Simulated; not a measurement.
# 2H-WSSe bilayer (2H stacking) in a perpendicular field, part 3 of 3

Wanted: the out-of-plane response of the 2H-WSSe bilayer (2H stacking). A positive field points along +c.

Plane-wave DFT, PBE-D3(BJ), built-in PAW.

So far. Step 9 (Atoms held, field -0.2 V/Å): The dipole is -0.175 e·Å, -0.107 e·Å from its value without field, and the gap 1.125 eV. Step 10 (Single point, field 0.3 V/Å): The dipole is 0.0916 e·Å, 0.160 e·Å from its value without field, and the gap 0.798 eV.

**11. Single point, field -0.3 V/Å**

Input file input.yaml:

```yaml
crystal:
  lattice:
    - [3.2182606186, 0.0, 0.0]
    - [-1.6091303093, 2.7870954517, 0.0]
    - [0.0, 0.0, 27.5011814111]
  atoms:
    - { symbol: Se, position: [0.3333333333, 0.6666666667, 0.3272586681] }
    - { symbol: W, position: [0.0, 0.0, 0.389756415] }
    - { symbol: S, position: [0.3333333333, 0.6666666667, 0.4458145233] }
    - { symbol: Se, position: [0.0, 0.0, 0.5541516389] }
    - { symbol: W, position: [0.3333333333, 0.6666666667, 0.6166192526] }
    - { symbol: S, position: [0.0, 0.0, 0.6727413319] }
kpoints:
  mp_grid: { grid: [18, 18, 1] }
  band_path:
    path: [[0, 0, 0], [0.5, 0, 0], [0.33333333, 0.33333333, 0], [0, 0, 0]]
    npoints: 16
hamiltonian:
  xc: pbe
  dispersion: d3bj
scf:
  occupations: { method: fermi_dirac, width: 0.02585 }
  convergence: { dr2_threshold: 1.0e-10 }
efield:
  axis: 3
  dipole_correction: true
  ramp_position: 0.9519
  ramp_width: 0.0907
  amplitude: -0.3
output:
  write_potential: true
  write_density: true
  volumetric_format: npy
```

On the command line:

```sh
> dft run input.yaml --threads 4 --pin off --max-ram 8192MiB --backend cpu --events-out ev --progress --plain --runs-dir out
```

Numbers of over 12 decimals in the logs are rounded to 6 here.

Output:

```text
[...]
Crystal: 6 atoms, lattice volume = 246.675 Å³
Basis set: ecut = 420 eV, 4915 PW (Γ)
Bands: 44, of which v1, the nominal top of the filled ones, is band 36 counted from 1 (35 counted from 0)
Symmetry: 6 space group operations
[...]
k-points: 37 of 324 (time reversal used)
[...]
k-point 0: bands = [... 32 lower, 1.5811, 1.5811, 2.3109, 2.9499, 5.3416, 5.3416, 5.6308, 5.6308, ... 4 higher]
  k-point 1: bands = [... 32 lower, 1.5083, 1.5616, 2.3183, 2.8872, 5.2958, 5.3848, 5.4384, 5.6190, ... 4 higher]
  k-point 2: bands = [... 32 lower, 1.3303, 1.5120, 2.2801, 2.6927, 5.0107, 5.2260, 5.3240, 5.4811, ... 4 higher]
  k-point 36: bands = [... 32 lower, 0.0900, 0.4249, 2.3842, 2.7860, 4.2223, 4.6173, 5.2456, 6.0051, ... 4 higher]
[key lines of the parts left out:]
SCF converged after 15 iterations
Free energy (F): -33518.319032 eV
Fermi energy:    3.515112 eV
Dipole field:    D = -0.167678 V/Å  (p = -0.228581 e·Å, saw-weighted, corrected)
```

Elapsed: 49 s, on 4 threads of Intel Xeon at 2.50GHz (Skylake/Cascade Lake), shared host; peak memory 0.84 GiB; 2.9 min of CPU time.

The dipole is -0.229 e·Å, -0.160 e·Å from its value without field, and the gap 1.172 eV.

**12. Atoms held, field 0.4 V/Å**

input.yaml, as its differences from that of step 11:

```diff
@@ -26,5 +26,5 @@
   dipole_correction: true
-  ramp_position: 0.9519
-  ramp_width: 0.0907
-  amplitude: -0.3
+  ramp_position: 0.9182
+  ramp_width: 0.1582
+  amplitude: 0.4
 output:
```

Output:

```text
[...]
Crystal: 6 atoms, lattice volume = 246.675 Å³
Basis set: ecut = 420 eV, 4915 PW (Γ)
Bands: 44, of which v1, the nominal top of the filled ones, is band 36 counted from 1 (35 counted from 0)
Symmetry: 6 space group operations
[...]
k-points: 37 of 324 (time reversal used)
[...]
k-point 0: bands = [... 32 lower, 1.8669, 1.8669, 2.3007, 3.1346, 5.0730, 5.0730, 5.3051, 5.3051, ... 4 higher]
  k-point 1: bands = [... 32 lower, 1.7890, 1.7927, 2.3227, 3.0851, 5.0119, 5.0995, 5.1239, 5.2864, ... 4 higher]
  k-point 2: bands = [... 32 lower, 1.6099, 1.6494, 2.2567, 2.9412, 4.6511, 4.9870, 5.0435, 5.4502, ... 4 higher]
  k-point 36: bands = [... 32 lower, 0.0091, 0.7174, 2.0875, 3.0637, 3.9259, 4.9092, 5.0379, 5.8778, ... 4 higher]
[key lines of the parts left out:]
SCF converged after 17 iterations
Free energy (F): -33518.289712 eV
Fermi energy:    3.478225 eV
Dipole field:    D = 0.106515 V/Å  (p = 0.145202 e·Å, saw-weighted, corrected)
```

It took 51 s on 4 threads; peak memory 0.85 GiB.

The dipole is 0.145 e·Å, 0.214 e·Å from its value without field, and the gap 0.722 eV.

**13. Single point, field -0.4 V/Å**

input.yaml, as its differences from that of step 12:

```diff
@@ -28,3 +28,3 @@
   ramp_width: 0.1582
-  amplitude: 0.4
+  amplitude: -0.4
 output:
```

Output:

```text
[...]
Crystal: 6 atoms, lattice volume = 246.675 Å³
Basis set: ecut = 420 eV, 4915 PW (Γ)
Bands: 44, of which v1, the nominal top of the filled ones, is band 36 counted from 1 (35 counted from 0)
Symmetry: 6 space group operations
[...]
k-points: 37 of 324 (time reversal used)
[...]
k-point 0: bands = [... 32 lower, 1.5368, 1.5368, 2.2987, 2.9363, 5.3775, 5.3775, 5.6741, 5.6741, ... 4 higher]
  k-point 1: bands = [... 32 lower, 1.4642, 1.5240, 2.3053, 2.8724, 5.3325, 5.4192, 5.4844, 5.6316, ... 4 higher]
  k-point 2: bands = [... 32 lower, 1.2869, 1.4876, 2.2730, 2.6708, 5.0560, 5.2506, 5.3597, 5.4429, ... 4 higher]
  k-point 36: bands = [... 32 lower, 0.1184, 0.3817, 2.4229, 2.7445, 4.2628, 4.5720, 5.2621, 5.9841, ... 4 higher]
[key lines of the parts left out:]
SCF converged after 15 iterations
Free energy (F): -33518.344555 eV
Fermi energy:    3.520339 eV
Dipole field:    D = -0.206773 V/Å  (p = -0.281874 e·Å, saw-weighted, corrected)
```

Run time: 50 s. Hardware: 4 threads; peak memory 0.84 GiB; 2.9 min of CPU time.

The dipole is -0.282 e·Å, -0.213 e·Å from its value without field, and the gap 1.211 eV.

**14. Response, atoms held**

This step: plane-wave DFT, PBE-D3(BJ), built-in PAW; response to a field along the normal, atoms held.

The dipoles give the slope, and the difference of two potentials shows where the field is screened.

Numbers from this step:

```
equivalent conductor thickness p/(ε₀AE) : 10.76 Å
distance between the outer atoms        : 9.501 Å
```

Table of dipole of the cell by applied field:

```tsv
applied field (V/Å)	dipole of the cell (e·Å)
-0.400	-0.282
-0.300	-0.229
-0.200	-0.175
-0.100	-0.122
-0.050	-0.0953
0.000	-0.0687
0.050	-0.0420
0.100	-0.0153
0.200	0.0381
0.300	0.0916
0.400	0.145
```

Local field over the applied field, running mean. From the potentials at -0.05 and 0.05 V/Å; running mean over 2.8 Å. Local field over applied field against z:

```tsv
z (Å)	local field over applied field
4.5	0.998
5.0	0.994
5.5	0.982
6.0	0.953
6.5	0.884
7.0	0.764
7.5	0.612
8.0	0.448
8.5	0.287
9.0	0.159
9.5	0.0815
10.0	0.0477
10.5	0.0354
11.0	0.0437
11.5	0.0688
12.0	0.113
12.5	0.176
13.0	0.229
13.5	0.252
14.0	0.248
14.5	0.213
15.0	0.151
15.5	0.0910
16.0	0.0551
16.5	0.0390
17.0	0.0392
17.5	0.0609
18.0	0.106
18.5	0.198
19.0	0.336
19.5	0.497
20.0	0.657
20.5	0.803
21.0	0.910
21.5	0.965
22.0	0.987
22.5	0.996
23.0	0.999
```

Electrons, planar mean, per unit field. The induced electron density by z:

z (Å), induced electron density (e/Å³ per V/Å) and a bar from the least value:
```
      4.5    0.00001 ###############
      5.0    0.00002 ###############
      5.5    0.00007 ###############
      6.0    0.00019 ################
      6.5    0.00051 #################
      7.0    0.00127 ####################
      7.5    0.00269 ##########################
      8.0    0.00355 ##############################
      8.5    0.00154 ######################
      9.0    0.00083 ###################
      9.5    0.00046 #################
     10.0   -0.00079 ############
     10.5   -0.00002 ###############
     11.0    0.00032 ################
     11.5    0.00014 ################
     12.0   -0.00071 ############
     12.5   -0.00089 ###########
     13.0   -0.00205 #######
     13.5   -0.00084 ############
     14.0    0.00143 #####################
     14.5    0.00183 #######################
     15.0    0.00087 ###################
     15.5    0.00058 ##################
     16.0   -0.00029 ##############
     16.5   -0.00043 #############
     17.0    0.00013 ################
     17.5    0.00039 #################
     18.0   -0.00038 ##############
     18.5   -0.00094 ###########
     19.0   -0.00208 ######
     19.5   -0.00360 
     20.0   -0.00229 ######
     20.5   -0.00098 ###########
     21.0   -0.00037 ##############
     21.5   -0.00013 ###############
     22.0   -0.00005 ###############
     22.5   -0.00001 ###############
     23.0    0.00000 ###############
```

The smaller of the gaps on the path and on the k-mesh, counted as 0 under 0.03 eV. Table of gap by applied field:

```tsv
applied field (V/Å)	gap (eV)
-0.400	1.21
-0.300	1.17
-0.200	1.13
-0.100	1.07
-0.050	1.04
0.000	1.01
0.050	0.977
0.100	0.943
0.200	0.872
0.300	0.798
0.400	0.722
```

By hand: between -0.05 and 0.05 V/Å the dipole changes by 0.05335 e·Å, a slope of 0.5335 e·Å²/V. A perfect conductor of thickness t has p = ε₀AEt, so t = 180.95 × 0.5335 / 8.970 = 10.76 Å (e/ε₀ = 180.95 V·Å, A in Å²).

The induced dipole is that of a conductor 10.76 Å thick.

**15. Summary of results**

* gap without field: 1.01 eV
* ionisation energy, upper face: 5.67 eV
* electron affinity, upper face: 4.66 eV
* step between the vacuum levels: 1.39 eV
* equivalent conductor thickness, atoms held: 10.8 Å

What this shows: The induced dipole equals that of a perfect conductor 10.76 Å thick, while the outer atoms lie 9.50 Å apart; an out-of-plane ε follows only once a thickness t is chosen, by 1 − 1/ε = 10.76 Å / t. The two faces differ: the vacuum level above lies 1.39 eV higher than the one below. The gap goes from 1.01 eV to 1.21 eV at -0.4 V/Å. With the field reversed the gap is 0.72 eV at 0.4 V/Å. Semilocal functionals give gaps that are too small, and excitons are not included. Spin-orbit coupling is left out, which matters for the bands of elements this heavy.

[Logs are printed without paths, hosts, clocks, repeated set-up lines and the standing remarks that a program may print on its own settings, such as how far it seeks lower states.]

[Hosts, paths, dates, database ids (printed as entryN), source tags and the programs' standing remarks are cut or masked in the printed files.]

[Maps of the electrostatic potential energy from the program leave out the sawtooth potential of an applied field or a dipole correction, so their vacuum need not be flat; planar profiles and work functions include it.]
